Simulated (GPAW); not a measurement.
# RhI3 monolayer in an electric field

Aim: the dipole that a field along the normal induces in RhI3 monolayer.

Method: GPAW, PAW setups; layer in a repeated cell with vacuum, relaxation of atoms and in-plane cell, in the first sound run; inputs show where later runs differ, in GPAW 26.7.0.

### 1. Set-up

The cell holds 8 atoms: 6 I and 2 Rh. Its edges and angles: a = 6.976 Å, b = 6.976 Å, c = 21.181 Å, α = 90.0°, β = 90.0°, γ = 120.0°. Vacuum lies along c.

### 2. Relaxation

The atoms are relaxed first, since the surface dipole, and with it the work function, follows the positions of the outer layers.

File run.py:

```python
import json
import numpy as np
from ase import Atoms
from ase.filters import FrechetCellFilter
from ase.optimize import BFGS
from gpaw import GPAW, PW

slab = Atoms(
    ['I', 'I', 'I', 'Rh', 'Rh', 'I', 'I', 'I'],
    positions=[
        [4.46496, 0.00000, 9.00000],
        [-2.23248, 3.86677, 9.00000],
        [1.25577, 2.17506, 9.00000],
        [-0.00000, 4.02788, 10.59064],
        [3.48825, 2.01394, 10.59064],
        [2.51154, 0.00000, 12.18128],
        [-1.25577, 2.17506, 12.18128],
        [2.23248, 3.86677, 12.18128]],
    cell=[[6.9765, 0.0, 0.0], [-3.48825, 6.04183, 0.0], [0.0, 0.0, 21.1813]],
    pbc=[True, True, True])

slab.calc = GPAW(mode=PW(600), xc='PBE', kpts={'size': (6, 6, 1), 'gamma': True},
                 occupations={'name': 'fermi-dirac', 'width': 0.05}, nbands='160%',
                 convergence={'density': 1e-05}, maxiter=200,
                 symmetry={'tolerance': 1e-3}, txt='slab.txt')
result = {}
# The in-plane cell is free; stress needs a cell that repeats along all three vectors
path = []
opt = BFGS(FrechetCellFilter(slab, mask=[1, 1, 0, 0, 0, 1]), maxstep=0.2)
opt.attach(lambda: path.append((slab.get_potential_energy(), slab.positions.tolist(), slab.get_forces().tolist())))
result['relaxed'] = bool(opt.run(fmax=0.02, steps=45))
result['path'] = path
result['cell'] = slab.cell.tolist()
print('in-plane lattice', slab.cell.cellpar().round(4)[[0, 1, 5]])
energy = slab.get_potential_energy()
fermi = slab.calc.get_fermi_level()
v = slab.calc.get_electrostatic_potential().mean((0, 1)) - fermi
n = slab.calc.get_pseudo_density().mean((0, 1))
L = slab.cell[2, 2]
z = np.arange(len(v)) * L / len(v)
low, high = slab.positions[:, 2].min(), slab.positions[:, 2].max()
below, above = np.interp([low - 6.8, high + 6.8], z, v)
slopes = [np.interp(x, z, np.gradient(v, z)) for x in (low - 6.8, high + 6.8)]
eps = np.array([[slab.calc.get_eigenvalues(k, s) for k in range(len(slab.calc.get_ibz_k_points()))]
                for s in range(slab.calc.get_number_of_spins())]) - fermi
top, bottom = eps[eps < 0].max(), eps[eps > 0].min()
dipole = slab.get_dipole_moment()[2]
print(f'energy {energy:.4f} eV, Fermi level {fermi:.4f} eV, dipole {dipole:.5f} e A')
print(f'potential 6.8 A off the faces, from the Fermi level: lower {below:.4f} eV, upper {above:.4f} eV')
print(f'slope of the potential there: lower {slopes[0]:.5f}, upper {slopes[1]:.5f} eV/A')
print(f'nearest levels on the mesh: {top:.4f} and {bottom:.4f} eV')
print('magnetic moment', round(slab.get_magnetic_moment(), 3))
result.update(energy=energy, fermi=fermi, dipole=dipole, below=below, above=above, slopes=slopes, edges=[top, bottom],
              z=z.tolist(), v=v.tolist(), n=n.tolist(), positions=slab.positions.tolist(),
              forces=slab.get_forces(apply_constraint=False).tolist(), moments=slab.get_magnetic_moments().tolist())
json.dump(result, open('result.json', 'w'))
```

On the command line:

```bash
$ OMP_NUM_THREADS=1 OPENBLAS_NUM_THREADS=1 python run.py
```

Log:

```text
Step          Energy          fmax
BFGS:    0      -25.577466        0.521709
BFGS:    1      -25.603237        0.462234
BFGS:    2      -25.688141        0.118991
BFGS:    3      -25.690077        0.093544
BFGS:    4      -25.691158        0.088099
BFGS:    5      -25.697409        0.063049
BFGS:    6      -25.699512        0.038806
BFGS:    7      -25.700124        0.018986
in-plane lattice [  6.9462   6.9462 120.    ]
energy -25.7001 eV, Fermi level -2.0970 eV, dipole -0.00017 e A
potential 6.8 A off the faces, from the Fermi level: lower 4.9765 eV, upper 4.9771 eV
slope of the potential there: lower -0.00018, upper -0.00011 eV/A
nearest levels on the mesh: -0.6182 and 0.6303 eV
magnetic moment 0.0
```

It took 35 min on 1 thread of Arm Neoverse V1, shared host; peak memory 1.2 GiB.

Numbers from this step:

* dipole along the normal: -1.69e-4 e·Å
* levels nearest the Fermi level on the mesh: -0.6182, 0.6303 eV from the Fermi level

Electrostatic potential energy of an electron (without an applied field's), less the Fermi level, planar mean against z:

```csv
z (Å),"electrostatic potential energy of an electron (without an applied field's), less the Fermi level, planar mean (eV)"
0.0,4.98
0.5,4.98
1.0,4.98
1.5,4.98
2.0,4.98
2.5,4.98
3.0,4.98
3.5,4.98
4.0,4.98
4.5,4.98
5.0,4.98
5.5,4.97
6.0,4.97
6.5,4.94
7.0,4.84
7.5,4.41
8.0,2.57
8.5,-4.31
9.0,-15.5
9.5,-8.78
10.0,-2.65
10.5,-5.23
11.0,-3.27
11.5,-5.14
12.0,-15.3
12.5,-8.80
13.0,0.963
13.5,4.02
14.0,4.75
14.5,4.92
15.0,4.96
15.5,4.97
16.0,4.98
16.5,4.98
17.0,4.98
17.5,4.98
18.0,4.98
18.5,4.98
19.0,4.98
19.5,4.98
20.0,4.98
20.5,4.98
21.0,4.98
```

Table of pseudo valence density, planar mean by z:

z (Å), pseudo valence density, planar mean (e/Å³) and a bar:
```
      5.5      0.000 
      6.0      0.000 
      6.5      0.001 
      7.0      0.006 
      7.5      0.027 #
      8.0      0.106 ####
      8.5      0.261 ##########
      9.0      0.142 #####
      9.5      0.313 ############
     10.0      0.349 #############
     10.5      0.787 ##############################
     11.0      0.460 ##################
     11.5      0.336 #############
     12.0      0.162 ######
     12.5      0.259 ##########
     13.0      0.161 ######
     13.5      0.045 ##
     14.0      0.011 
     14.5      0.002 
     15.0      0.001 
     15.5      0.000 
     16.0      0.000
```

The relaxation lowered the energy of the cell by 0.123 eV (energies extrapolated to zero smearing; the optimiser's log prints free energies). The largest force left on a free atom is 0.0051 eV/Å.

### 3. The slab's potential

The work function is the vacuum plateau of the electrostatic potential less the Fermi level; a dipole layer lets the two faces have plateaus of their own.

This step: GPAW, PAW setups; slab in vacuum (GPAW 26.7.0).

The cell differs from the one that the last finished run ended in (c 21.181 → 21.031 Å).

File run.py:

```python
import json
import numpy as np
from ase import Atoms
from gpaw import GPAW, PW

slab = Atoms(
    ['I', 'I', 'I', 'Rh', 'Rh', 'I', 'I', 'I'],
    positions=[
        [4.45957, -0.00000, 9.00000],
        [-2.22979, 3.86211, 9.00000],
        [1.24331, 2.15349, 9.00000],
        [0.00000, 4.01039, 10.51545],
        [3.47310, 2.00519, 10.51545],
        [2.48663, 0.00000, 12.03089],
        [-1.24331, 2.15349, 12.03089],
        [2.22979, 3.86211, 12.03089]],
    cell=[[6.9462, 0.0, 0.0], [-3.4731, 6.01559, 0.0], [0.0, 0.0, 21.0309]],
    pbc=[True, True, False])

slab.calc = GPAW(mode=PW(400), xc='PBE', kpts={'size': (6, 6, 1), 'gamma': True},
                 occupations={'name': 'fermi-dirac', 'width': 0.05}, nbands='160%',
                 convergence={'density': 1e-05}, maxiter=200,
                 poissonsolver={'dipolelayer': 'xy'},
                 symmetry={'tolerance': 1e-3}, txt='slab.txt')
result = {}
energy = slab.get_potential_energy()
fermi = slab.calc.get_fermi_level()
v = slab.calc.get_electrostatic_potential().mean((0, 1)) - fermi
n = slab.calc.get_pseudo_density().mean((0, 1))
L = slab.cell[2, 2]
z = np.arange(len(v)) * L / len(v)
low, high = slab.positions[:, 2].min(), slab.positions[:, 2].max()
below, above = np.interp([low - 6.8, high + 6.8], z, v)
slopes = [np.interp(x, z, np.gradient(v, z)) for x in (low - 6.8, high + 6.8)]
eps = np.array([[slab.calc.get_eigenvalues(k, s) for k in range(len(slab.calc.get_ibz_k_points()))]
                for s in range(slab.calc.get_number_of_spins())]) - fermi
top, bottom = eps[eps < 0].max(), eps[eps > 0].min()
dipole = slab.get_dipole_moment()[2]
print(f'energy {energy:.4f} eV, Fermi level {fermi:.4f} eV, dipole {dipole:.5f} e A')
print(f'potential 6.8 A off the faces, from the Fermi level: lower {below:.4f} eV, upper {above:.4f} eV')
print(f'slope of the potential there: lower {slopes[0]:.5f}, upper {slopes[1]:.5f} eV/A')
print(f'nearest levels on the mesh: {top:.4f} and {bottom:.4f} eV')
print('magnetic moment', round(slab.get_magnetic_moment(), 3))
result.update(energy=energy, fermi=fermi, dipole=dipole, below=below, above=above, slopes=slopes, edges=[top, bottom],
              z=z.tolist(), v=v.tolist(), n=n.tolist(), positions=slab.positions.tolist(),
              forces=slab.get_forces(apply_constraint=False).tolist(), moments=slab.get_magnetic_moments().tolist())
json.dump(result, open('result.json', 'w'))
```

Log:

```text
energy -25.6200 eV, Fermi level -2.0756 eV, dipole 0.00024 e A
potential 6.8 A off the faces, from the Fermi level: lower 4.9754 eV, upper 4.9767 eV
slope of the potential there: lower -0.00003, upper 0.00003 eV/A
nearest levels on the mesh: -0.6184 and 0.6307 eV
magnetic moment 0.0
```

Run time: 4 min. Hardware: 1 thread; peak memory 0.48 GiB.

This step gave:

| Item | Value |
| --- | --- |
| dipole along the normal | 2.38e-4 e·Å |
| levels nearest the Fermi level on the mesh | -0.6184, 0.6307 eV from the Fermi level |
| upper work function | 4.977 eV |
| lower work function | 4.975 eV |
| upper ionisation energy | 5.595 eV |

Electrostatic potential energy of an electron (without an applied field's), less the Fermi level, planar mean against z:

z (Å), electrostatic potential energy of an electron (without an applied field's), less the Fermi level, planar mean (eV) and a bar from the least value:
```
        0        5.0 ##############################
        1        5.0 ##############################
        2        5.0 ##############################
        3        5.0 ##############################
        4        5.0 ##############################
        5        5.0 ##############################
        6        5.0 ##############################
        7        4.8 ##############################
        8        2.0 ##########################
        9      -15.8 
       10       -2.8 ###################
       11       -2.9 ###################
       12      -15.7 
       13        1.7 #########################
       14        4.8 ##############################
       15        5.0 ##############################
       16        5.0 ##############################
       17        5.0 ##############################
       18        5.0 ##############################
       19        5.0 ##############################
       20        5.0 ##############################
```

Table of pseudo valence density, planar mean by z:

```csv
z (Å),"pseudo valence density, planar mean (e/Å³)"
0.00,1.1e-6
0.64,-1.1e-6
1.07,-1.1e-6
1.72,1.2e-6
2.15,1.2e-6
2.79,-1.2e-6
3.43,1.7e-6
3.86,2.4e-6
4.51,4.6e-6
5.15,3.9e-5
5.58,1.3e-4
6.22,8.0e-4
6.65,0.00276
7.30,0.0182
7.94,0.108
8.37,0.252
9.01,0.137
9.66,0.337
10.09,0.428
10.73,0.683
11.16,0.330
11.80,0.225
12.45,0.268
12.88,0.178
13.52,0.0338
14.16,0.00517
14.59,0.00149
15.24,2.3e-4
15.67,6.7e-5
16.31,1.3e-5
16.95,0
17.38,0
18.03,1.4e-6
18.67,-1.2e-6
19.10,-1.1e-6
19.74,1.1e-6
20.17,1.1e-6
20.82,-1.1e-6
```

The layer is gapped, so the Fermi level lies somewhere inside the gap, set by smearing and numerics, and these work functions are no property of the material; the band edges below the vacuum level are. The potential is flat to 3.1e-5 eV/Å where it is read, so the vacuum is wide enough.

### 4. Field on

A uniform field along the normal polarises the slab; the atoms stay fixed, so this is the electronic response alone.

Edit run.py of step 3 so:

```diff
@@ -4,2 +4,3 @@
 from gpaw import GPAW, PW
+from gpaw.external import ConstantElectricField
 
@@ -23,2 +24,3 @@
                  poissonsolver={'dipolelayer': 'xy'},
+                 external=ConstantElectricField(-0.2, [0, 0, 1]),
                  symmetry={'tolerance': 1e-3}, txt='slab.txt')
```

Log:

```text
energy -25.6446 eV, Fermi level -2.0775 eV, dipole -0.24585 e A
potential 6.8 A off the faces, from the Fermi level: lower 4.4466 eV, upper 5.5113 eV
slope of the potential there: lower -0.00003, upper 0.00003 eV/A
nearest levels on the mesh: -0.6181 and 0.6304 eV
magnetic moment 0.0
```

It took 12 min on 1 thread; peak memory 0.76 GiB.

This step gave:

```yaml
dipole_along_the_normal: -0.2458 e·Å
levels_nearest_the_fermi_level_on_the_mesh: -0.6181, 0.6304 eV from the Fermi level
potential_below_the_slab_the_applied_field_s_own_ramp_left_out: 4.447 eV from the Fermi level
potential_above_the_slab_the_applied_field_s_own_ramp_left_out: 5.511 eV from the Fermi level
```

The electrostatic potential energy of an electron (without an applied field's), less the Fermi level, planar mean by z:

```csv
z (Å),"electrostatic potential energy of an electron (without an applied field's), less the Fermi level, planar mean (eV)"
0,4.98
1,4.45
2,4.45
3,4.45
4,4.45
5,4.45
6,4.44
7,4.29
8,1.53
9,-16.1
10,-2.88
11,-2.82
12,-15.5
13,2.17
14,5.31
15,5.50
16,5.51
17,5.51
18,5.51
19,5.51
20,5.51
```

The dipole is now -0.246 e Å, against 2.4e-4 in the run without a field.

### 5. In a field

Edit run.py of step 4 so:

```diff
@@ -24,3 +24,3 @@
                  poissonsolver={'dipolelayer': 'xy'},
-                 external=ConstantElectricField(-0.2, [0, 0, 1]),
+                 external=ConstantElectricField(-0.1, [0, 0, 1]),
                  symmetry={'tolerance': 1e-3}, txt='slab.txt')
```

Log:

```text
energy -25.6261 eV, Fermi level -2.0761 eV, dipole -0.12290 e A
potential 6.8 A off the faces, from the Fermi level: lower 4.7107 eV, upper 5.2429 eV
slope of the potential there: lower -0.00003, upper 0.00003 eV/A
nearest levels on the mesh: -0.6183 and 0.6306 eV
magnetic moment 0.0
```

The job ended after 11 min (1 thread; peak memory 0.76 GiB).

Numbers from this step:

| Property | Result |
| --- | --- |
| dipole along the normal | -0.1229 e·Å |
| levels nearest the Fermi level on the mesh | -0.6183, 0.6306 eV from the Fermi level |
| potential below the slab, the applied field's own ramp left out | 4.711 eV from the Fermi level |
| potential above the slab, the applied field's own ramp left out | 5.243 eV from the Fermi level |

Table of electrostatic potential energy of an electron (without an applied field's), less the Fermi level, planar mean by z:

z (Å), electrostatic potential energy of an electron (without an applied field's), less the Fermi level, planar mean (eV) and a bar from the least value:
```
      0.0        5.0 ##############################
      0.5        4.7 #############################
      1.0        4.7 #############################
      1.5        4.7 #############################
      2.0        4.7 #############################
      2.5        4.7 #############################
      3.0        4.7 #############################
      3.5        4.7 #############################
      4.0        4.7 #############################
      4.5        4.7 #############################
      5.0        4.7 #############################
      5.5        4.7 #############################
      6.0        4.7 #############################
      6.5        4.7 #############################
      7.0        4.6 #############################
      7.5        4.0 ############################
      8.0        1.8 #########################
      8.5       -6.3 ##############
      9.0      -15.9 
      9.5       -7.2 ############
     10.0       -2.8 ###################
     10.5       -5.4 ###############
     11.0       -2.9 ###################
     11.5       -6.4 ##############
     12.0      -15.6 
     12.5       -6.7 #############
     13.0        1.9 #########################
     13.5        4.5 #############################
     14.0        5.1 ##############################
     14.5        5.2 ##############################
     15.0        5.2 ##############################
     15.5        5.2 ##############################
     16.0        5.2 ##############################
     16.5        5.2 ##############################
     17.0        5.2 ##############################
     17.5        5.2 ##############################
     18.0        5.2 ##############################
     18.5        5.2 ##############################
     19.0        5.2 ##############################
     19.5        5.2 ##############################
     20.0        5.2 ##############################
     20.5        5.2 ##############################
```

The dipole is now -0.123 e Å, against 2.4e-4 in the run without a field.

### 6. In a field

Edit run.py of step 5 so:

```diff
@@ -24,3 +24,3 @@
                  poissonsolver={'dipolelayer': 'xy'},
-                 external=ConstantElectricField(-0.1, [0, 0, 1]),
+                 external=ConstantElectricField(-0.05, [0, 0, 1]),
                  symmetry={'tolerance': 1e-3}, txt='slab.txt')
```

Log:

```text
energy -25.6215 eV, Fermi level -2.0757 eV, dipole -0.06145 e A
potential 6.8 A off the faces, from the Fermi level: lower 4.8432 eV, upper 5.1093 eV
slope of the potential there: lower -0.00003, upper 0.00003 eV/A
nearest levels on the mesh: -0.6183 and 0.6306 eV
magnetic moment 0.0
```

The job ended after 11 min (1 thread; peak memory 0.76 GiB).

Table of electrostatic potential energy of an electron (without an applied field's), less the Fermi level, planar mean by z:

```csv
z (Å),"electrostatic potential energy of an electron (without an applied field's), less the Fermi level, planar mean (eV)"
0.0,4.98
0.5,4.84
1.0,4.84
1.5,4.84
2.0,4.84
2.5,4.84
3.0,4.84
3.5,4.84
4.0,4.84
4.5,4.84
5.0,4.84
5.5,4.84
6.0,4.83
6.5,4.80
7.0,4.68
7.5,4.15
8.0,1.87
8.5,-6.17
9.0,-15.9
9.5,-7.19
10.0,-2.81
10.5,-5.36
11.0,-2.89
11.5,-6.44
12.0,-15.7
12.5,-6.77
13.0,1.84
13.5,4.33
14.0,4.92
14.5,5.06
15.0,5.10
15.5,5.11
16.0,5.11
16.5,5.11
17.0,5.11
17.5,5.11
18.0,5.11
18.5,5.11
19.0,5.11
19.5,5.11
20.0,5.11
20.5,5.11
```

### 7. In a field

Edit run.py of step 6 so:

```diff
@@ -24,3 +24,3 @@
                  poissonsolver={'dipolelayer': 'xy'},
-                 external=ConstantElectricField(-0.05, [0, 0, 1]),
+                 external=ConstantElectricField(0.05, [0, 0, 1]),
                  symmetry={'tolerance': 1e-3}, txt='slab.txt')
```

Log:

```text
energy -25.6215 eV, Fermi level -2.0757 eV, dipole 0.06145 e A
potential 6.8 A off the faces, from the Fermi level: lower 5.1093 eV, upper 4.8432 eV
slope of the potential there: lower -0.00003, upper 0.00003 eV/A
nearest levels on the mesh: -0.6183 and 0.6306 eV
magnetic moment 0.0
```

Wall time 12 min (1 thread); peak memory 0.76 GiB.

Electrostatic potential energy of an electron (without an applied field's), less the Fermi level, planar mean against z:

```csv
z (Å),"electrostatic potential energy of an electron (without an applied field's), less the Fermi level, planar mean (eV)"
0,4.98
1,5.11
2,5.11
3,5.11
4,5.11
5,5.11
6,5.10
7,4.94
8,2.09
9,-15.7
10,-2.76
11,-2.93
12,-15.8
13,1.61
14,4.66
15,4.83
16,4.84
17,4.84
18,4.84
19,4.84
20,4.84
```

### 8. Field on

Edit run.py of step 7 so:

```diff
@@ -24,3 +24,3 @@
                  poissonsolver={'dipolelayer': 'xy'},
-                 external=ConstantElectricField(0.05, [0, 0, 1]),
+                 external=ConstantElectricField(0.1, [0, 0, 1]),
                  symmetry={'tolerance': 1e-3}, txt='slab.txt')
```

Log:

```text
energy -25.6261 eV, Fermi level -2.0761 eV, dipole 0.12290 e A
potential 6.8 A off the faces, from the Fermi level: lower 5.2429 eV, upper 4.7107 eV
slope of the potential there: lower -0.00003, upper 0.00003 eV/A
nearest levels on the mesh: -0.6183 and 0.6306 eV
magnetic moment 0.0
```

Wall time 11 min (1 thread); peak memory 0.76 GiB.

The dipole is now 0.123 e Å, against 2.4e-4 in the run without a field.

[end of part 1 of 2]

[Logs are printed without paths, hosts, clocks, repeated set-up lines and the standing remarks that a program may print on its own settings, such as how far it seeks lower states.]

[Hosts, paths, dates, database ids (printed as entryN), source tags and the programs' standing remarks are cut or masked in the printed files.]
